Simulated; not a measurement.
# ScBi (model cell, started as zinc blende): phonons and vibrational spectra

Wanted: phonon frequencies of ScBi (model cell, started as zinc blende) and what follows from them.

Calculated with an electronic-structure code; DFT PBEsol, scalar-relativistic, plane waves, norm-conserving pseudopotentials.

This is a report of a sequence of runs, with most program output left out.

The structure was built from a prototype and need not be the compound's stable phase.

## 1. Starting point

Symmetry: F-43m, No. 216, cubic system. The conventional cell has a = 6.610 Å, b = 6.610 Å, c = 6.610 Å, α = 90.00°, β = 90.00°, γ = 90.00°. Nearest to Sc lie 4 Bi at 2.86 Å. Nearest to Bi lie 4 Sc at 2.86 Å. Farther neighbours are not listed.

## 2. Bringing the structure to rest

The cell and atoms are relaxed, since residual forces and stress would shift the frequencies.

The input, input.yaml:

```yaml
crystal:
  lattice:
    - [0.0, 3.3051, 3.3051]
    - [3.3051, 0.0, 3.3051]
    - [3.3051, 3.3051, 0.0]
  atoms:
    - { symbol: Sc, position: [0.0, 0.0, 0.0] }
    - { symbol: Bi, position: [0.25, 0.25, 0.25] }
kpoints:
  mp_grid: { grid: [6, 6, 6] }
hamiltonian:
  xc: pbesol
  pseudopotentials: { kind: nc }
scf:
  occupations: { method: gaussian, width: 0.02 }
output:
  forces: true
  stress: true
  eigenvalues: true
relax:
  adjacent_minimum: "off"
  f_tol: 0.005
  max_steps: 80
  cell: { stress_tol: 0.05 }
```

Command:

```console
$ dft run input.yaml --threads 4 --pin off --max-ram 10240MiB --backend cpu --events-out ev --progress --plain --runs-dir out
```

Wall time 6.5 s (4 threads of Arm Neoverse V2, shared host); peak memory 0.64 GiB.

Step by step:

```csv
step,energy less that of the first step (eV),largest force component (eV/Å),pressure (GPa),volume (Å³)
1,0.0000,0.0000,0.53,72.21
2,-0.0011,0.0000,-0.24,73.61
3,-0.0015,0.0000,0.00,73.17
4*,-0.0016,0.0000,0.00,73.17
```

Relaxation steps marked * repeat the geometry before them on a plane-wave basis chosen anew for their cell, so energy and pressure can jump there.

The run keeps the 24 symmetry operations that it works with, so distortions that break them were not tested.

```csv
"conventional cell, symmetrised",before,after,change
a (Å),6.610,6.639,+0.4 %
b (Å),6.610,6.639,+0.4 %
c (Å),6.610,6.639,+0.4 %
volume (Å³/atom),36.10,36.58,+1.3 %
```

Final coordinates:

```cif
data_structure
_symmetry_space_group_name_H-M 'P 1'
_symmetry_Int_Tables_number 1
_cell_length_a 4.6947
_cell_length_b 4.6947
_cell_length_c 4.6947
_cell_angle_alpha 60.000
_cell_angle_beta 60.000
_cell_angle_gamma 60.000
_cell_volume 73.17
loop_
_atom_site_label
_atom_site_type_symbol
_atom_site_fract_x
_atom_site_fract_y
_atom_site_fract_z
_atom_site_occupancy
Sc1 Sc 0.00000 0.00000 0.00000 1
Bi2 Bi 0.25000 0.25000 0.25000 1
```

Numbers from this step:

```yaml
pressure: -0.001945 GPa
gap_on_the_k_mesh: 1.294 eV
volume_per_atom: 36.58 Å³
direct_gap_on_mesh: 1.294 eV
```

In this step the volume went from 36.10 to 36.58 Å³/atom.

## 3. Tight relaxation

Phonons need a cell at rest on their own settings, so the relaxation is repeated with tight tolerances on forces and stress on the k mesh and occupations of the first response run.

input.yaml, the sections that differ from step 2:

```yaml
crystal:
  lattice:
    - [0.0, 3.3196857939, 3.3196857939]
    - [3.3196857939, 0.0, 3.3196857939]
    - [3.3196857939, 3.3196857939, 0.0]
  atoms:
    - { symbol: Sc, position: [0.0, 0.0, 0.0] }
    - { symbol: Bi, position: [0.25, 0.25, 0.25] }
kpoints:
  mp_grid: { grid: [8, 8, 8] }
scf:
  occupations: { method: fixed }
relax:
  adjacent_minimum: "off"
  f_tol: 0.001
  max_steps: 60
  cell: { stress_tol: 0.01 }
# hamiltonian, output: as in step 2
```

Elapsed: 5.9 s, on 4 threads; peak memory 0.68 GiB; 23 s of CPU time.

Little changed from the start: no atom moved by 0.005 Å and no cell edge by 0.1 %.

Numbers from this step:

| Quantity | Value |
| --- | --- |
| pressure | -0.002226 GPa |

The forces vanish by symmetry and the pressure is -0.002 GPa, within the tolerances set. The cell now holds 36.58 Å³/atom.

## 4. Modes at Γ

The zone centre comes first: it holds the modes that light can see, as far as symmetry allows. The response to a homogeneous field gives the Born charges and the dielectric tensor, and its change with displacement the Raman tensors.

input.yaml, the sections that differ from step 3:

```yaml
output:
  eigenvalues: true
phonons:
  method: dfpt
  dielectric: true
  rigid_motions: translations
  raman: true
# crystal, kpoints, hamiltonian, scf: as in step 3
# relax: removed
```

The job ended after 3.2 min (4 threads; peak memory 2.3 GiB; 13 min of CPU time).

Numbers from this step:

| Property | Result |
| --- | --- |
| sum-rule residual before enforcement | 8.83e-5 eV/Å² |
| miss of the charge sum rule | 8.16e-4 e |
| estimated error of the dielectric tensor | 0.03211 |
| estimated error of the Born charges | 0.01638 e |
| point group | -43m |
| highest optical mode at the zone centre (no LO-TO term) | 188.6 cm⁻¹ |
| lowest optical zone-centre mode | 188.6 cm⁻¹ |
| mean high-frequency dielectric constant | 10.38 |
| largest Born charge (third of the trace) | 2.645 e |
| mean static dielectric constant | 13.96 |
| top of the zone-centre spectrum with the field | 218.6 cm⁻¹ |

Without the LO-TO term. Patterns of degenerate modes are one choice out of their space. Modes at Γ, with each element's share of the kinetic energy:

```csv
mode,frequency (cm⁻¹),symmetry,Sc %,Bi %
1,0.0,acoustic,18,82
2,0.0,acoustic,18,82
3,0.0,acoustic,18,82
4,188.6,T2,82,18
5,188.6,T2,82,18
6,188.6,T2,82,18
```

Displacements in mode 5 (188.6 cm⁻¹), the largest set to 1:
```
Sc1  0.00  1.00  0.00
Bi2  0.00 -0.22  0.00
```

Optical modes at the zone centre, without and with the macroscopic field of the longitudinal modes; each column is sorted by frequency, so a row need not hold one and the same mode. Modes with and without the field, by row:

```csv
rank among optical modes,no field (cm⁻¹),"q along (1, 0, 0) (cm⁻¹)"
1,188.6,188.6
2,188.6,188.6
3,188.6,218.6
```

Born charge (rows field, columns displacement) (e), principal values of the symmetric part by kind of site:

```csv
atom,atoms with these values,low,middle,high,mean
Sc1,1,2.64,2.64,2.64,2.64
Bi2,1,-2.64,-2.64,-2.64,-2.64
```

In full for Sc1:

```
2.64 0.00 0.00
0.00 2.64 0.00
0.00 0.00 2.64
```

High-frequency dielectric tensor:

```
10.38  0.00  0.00
 0.00 10.38  0.00
 0.00  0.00 10.38
```

Static dielectric tensor (ions relaxed, fixed cell):

```
13.96  0.00  0.00
 0.00 13.96  0.00
 0.00  0.00 13.96
```

Transverse modes. Infrared lines, with heights relative to the strongest:

```csv
position (cm⁻¹),label,relative intensity
189,T2,100
```

Activity x (w_L - w)^4 (n + 1)/w, 532 nm, 300 K; the tensors are static ones, while 532 nm light lies above the computed direct gap, where resonance would change the heights; modes without the macroscopic field alone. Raman lines, with heights relative to the strongest:

```csv
position (cm⁻¹),label,relative intensity
189,T2,100
```

Static second-order susceptibility (pm/V), twice the coefficient d of second-harmonic generation. Second order susceptibility, by row:

```csv
field along,xx,yy,zz,yz,xz,xy
x,0,0,0,168.7,0,0
y,0,0,0,0,168.7,0
z,0,0,0,0,0,168.7
```

Before it was imposed, the acoustic sum rule was missed by 8.8e-5 eV/Å² and the charge sum rule by 8.2e-4 e. Small misses are needed for a sound result but don't prove that mesh and cutoff are converged. The lowest optical mode is real, 189 cm⁻¹.

## 5. Response at finite wavevector

Stability and thermal properties need the whole zone. Linear response on a 4×4×4 q mesh gives force constants as far as a supercell of that size would, and the tensors from the zone-centre run are typed in so that the long-range dipole term is interpolated apart.

input.yaml, the sections that differ from step 4:

```yaml
phonons:
  method: dfpt
  qmesh: [4, 4, 4]
  temperatures: { t_max: 1000, t_step: 50 }
  qpath:
    path:
      - [[0.0, 0.0, 0.0], [-0.5, -0.5, 0.0], [-0.375, -0.375, 0.25]]
      - [[-0.375, 0.0, 0.375], [0.0, 0.0, 0.0], [0.0, 0.0, 0.5], [-0.5, -0.25, 0.25], [-0.5, -0.5, 0.0]]
    npoints: 10
  non_analytic_term:
    high_frequency_dielectric_tensor: [[10.3834, 0.0, 0.0], [0.0, 10.3834, 0.0], [0.0, 0.0, 10.3834]]
    born_effective_charges:
      - { species: Sc, tensor: [[2.6448, 0.0, 0.0], [0.0, 2.6448, 0.0], [0.0, 0.0, 2.6448]] }
      - { species: Bi, tensor: [[-2.6448, 0.0, 0.0], [0.0, -2.6448, 0.0], [0.0, 0.0, -2.6448]] }
    source: "zone-centre run at this cell"
# crystal, kpoints, hamiltonian, scf, output: as in step 4
```

Wall time 5.8 min (4 threads); peak memory 4.3 GiB; 23 min of CPU time.

This step gave:

```yaml
sum_rule_residual_before_enforcement: 9.20e-5 eV/Å²
lowest_frequency_on_the_path: -7.147 cm⁻¹
highest_frequency_on_the_path_or_at_a_solved_wavevector: 218.6 cm⁻¹
lowest_mode_on_the_q_mesh_acoustic_modes_at_gamma_apart: 10.27 cm⁻¹
```

Frequencies (cm⁻¹) solved at each irreducible wavevector; negative means imaginary. Frequencies by wavevector, by row:

```csv
q in reciprocal lattice units,star,mode 1,mode 2,mode 3,mode 4,mode 5,mode 6
0 0 0,1,0,0,0,188.6,188.6,188.6
0 0 0.25,8,10.3,10.3,54.1,191.4,191.4,217.8
0 0 -0.5,4,15,15,77,194.4,194.4,215
0 0.25 0.25,6,14.6,14.6,61.3,191.1,191.1,215.6
0 0.25 -0.5,24,18.6,27.8,82.7,193.8,194.3,207.8
0 0.25 -0.25,12,15.9,28,75.6,193.2,194.2,209.2
0 -0.5 -0.5,3,20.3,20.3,89.6,193.3,193.3,210.6
0.25 -0.5 -0.25,6,27.5,29.5,89.4,194.4,195.7,201.1
```

Interpolated from a 4×4×4 q mesh, with the LO-TO term (at Γ the limit along the path; where Γ stands inside the path, tables give the limit on arrival). The phonon branches at the labelled points (cm⁻¹):

```csv
point,branch 1,branch 2,branch 3,branch 4,branch 5,branch 6
Γ,0,0,0,189,189,219
halfway,15,15,61,191,191,216
X,20,20,90,193,193,211
halfway,19,25,90,193,194,209
U,17,30,89,194,195,205
jump to K,17,30,89,194,195,205
halfway,12,24,62,192,193,214
Γ,0,0,0,189,189,219
halfway,10,10,54,191,191,218
L,15,15,77,194,194,215
halfway,20,27,83,194,195,207
W,28,30,89,194,196,201
halfway,24,25,90,194,194,207
X,20,20,90,193,193,211
```

Tetrahedra on a 16×16×16 mesh, mean over bins of 2 cm-1. Interpolated from a 4×4×4 q mesh. The phonon density of states by wavenumber; read off at these points:

```csv
wavenumber (cm⁻¹),phonon density of states (1/cm⁻¹/cell)
-7.0,0.00106
-1.0,0.00447
5.0,0.00717
11.0,0.0223
17.0,0.124
21.0,0.142
23.0,0.106
29.0,0.104
35.0,0.00175
41.0,0.00278
47.0,0.00406
55.0,0.00655
61.0,0.00932
67.0,0.0137
73.0,0.0216
79.0,0.0395
85.0,0.0464
87.0,0.0532
91.0,0
97.0,0
103.0,0
109.0,0
115.0,0
121.0,0
127.0,0
133.0,0
139.0,0
145.0,0
151.0,0
157.0,0
165.0,0
171.0,0
177.0,0
183.0,0
189.0,0.0176
193.0,0.515
195.0,0.330
201.0,0.00233
207.0,0.0770
209.0,0.0783
213.0,0.0639
219.0,0.00872
```

The partial phonon density of states has structure finer than the step of the table below, so its rows give means over 10 cm⁻¹, whole bins alone (the curve runs from -16.9 to 235 cm⁻¹). Peaks (cm⁻¹: height): Bi 19.6: 0.110, 86.2: 0.047, 193.9: 0.0474; Sc 193.9: 0.280, 208.2: 0.0710.

Phonopy on the run's constants, 15x15x15 mesh, Gaussian sigma 2.0 cm-1. Interpolated from a 4×4×4 q mesh. The partial phonon density of states by wavenumber; means over each step; values in 1/cm⁻¹/cell:

```csv
wavenumber (cm⁻¹),Bi,Sc
-10,0.00142,3.0e-4
0,0.00399,8.2e-4
10,0.0241,0.00453
20,0.0961,0.0165
30,0.0467,0.00753
40,0.00245,4.2e-4
50,0.00434,6.4e-4
60,0.00807,9.4e-4
70,0.0167,0.00136
80,0.0368,0.00157
90,0.0246,3.2e-4
100,3.8e-5,0
110,0,0
120,0,0
130,0,0
140,0,0
150,0,0
160,0,0
170,0,0
180,3.4e-5,1.6e-4
190,0.0216,0.124
200,0.00806,0.0619
210,0.00331,0.0634
220,0.00200,0.0161
230,6.0e-7,4.4e-6
```

Second derivatives of the energy by pair, one row for each kind of neighbour of each atom listed. Each entry sums the pair over the periodic images of the supercell that the q mesh stands for, and in a polar crystal it holds the long-range dipole part too. Force constants by pair, by row:

```csv
atom,neighbour,distance (Å),third of the trace (eV/Å²),along the pair's line (eV/Å²)
Sc1,itself,0,5.827,–
Sc1,Bi,2.875,-1.266,-3.642
Sc1,Sc,4.695,-0.0348,-0.2877
Sc1,Bi,5.505,-0.0359,0.0816
Sc1,Sc,6.639,-0.0199,-0.0806
Sc1,Bi,7.235,0.0386,0.0993
Bi2,itself,0,5.076,–
Bi2,Sc,2.875,-1.266,-3.642
Bi2,Bi,4.695,0.0152,-0.2352
Bi2,Sc,5.505,-0.0359,0.0816
Bi2,Bi,6.639,-0.0076,-0.043
Bi2,Sc,7.235,0.0386,0.0993
```

Symmetry leaves 8 wavevectors to solve. The lowest mode among them, the acoustic zeros apart, lies at q = (0, 0, 0.25) and is real, 10.3 cm⁻¹. Between them the interpolated path dips to 7i cm⁻¹.

## 6. What came out

```yaml
space_group_after_relaxation_within_0p01_a: F-43m
volume_per_atom: 36.6 Å³
gap_on_the_k_mesh: 1.29 eV
highest_optical_mode_at_the_zone_centre_no_lo_to_term: 189 cm⁻¹
top_of_the_zone_centre_spectrum_with_the_field: 219 cm⁻¹
lowest_optical_zone_centre_mode: 189 cm⁻¹
mean_high_frequency_dielectric_constant: 10.4
mean_static_dielectric_constant: 14.0
largest_born_charge_third_of_the_trace: 2.64 e
lowest_mode_on_the_q_mesh_acoustic_modes_at_gamma_apart: 10.3 cm⁻¹
highest_frequency_on_the_path_or_at_a_solved_wavevector: 219 cm⁻¹
imaginary_modes_on_the_4x4x4_q_mesh: none
```

No mode is imaginary at the 8 irreducible wavevectors solved, but between them the interpolated path dips to 7.1i cm⁻¹, so stability is not settled. Without the field, the optical modes at Γ form one degenerate level at 189 cm⁻¹. The highest mode in this list at Γ, 188.6 cm⁻¹, is mostly motion of Sc (82 % of the kinetic energy). With the macroscopic field of the longitudinal modes the top of the zone-centre spectrum lies at 219 cm⁻¹, against 189 cm⁻¹ without it. Lattice motion raises the mean dielectric constant from 10.38 to 13.96. The strongest infrared line is at 189 cm⁻¹. Averaged over orientations, the strongest Raman line at 532 nm and 300 K is at 189 cm⁻¹, among the modes without the field; their longitudinal partners can be Raman active too. The tensors are the static, non-resonant ones, while 532 nm light (2.33 eV) lies above the computed gap. The program warns that the interpolation holds no quadrupole term, so branches close to Γ can be off in this crystal. Spin-orbit coupling is left out, which can matter for the heavy elements here. The starting cell was built on a prototype and not taken from a measurement, so the phase need not exist. These are harmonic frequencies at zero temperature: anharmonic shifts, linewidths and thermal expansion are left out.

[Logs are printed without paths, hosts, clocks, repeated set-up lines and the standing remarks that a program may print on its own settings, such as how far it seeks lower states.]

[Hosts, paths, dates, database ids (printed as entryN), source tags and the programs' standing remarks are cut or masked in the printed files.]
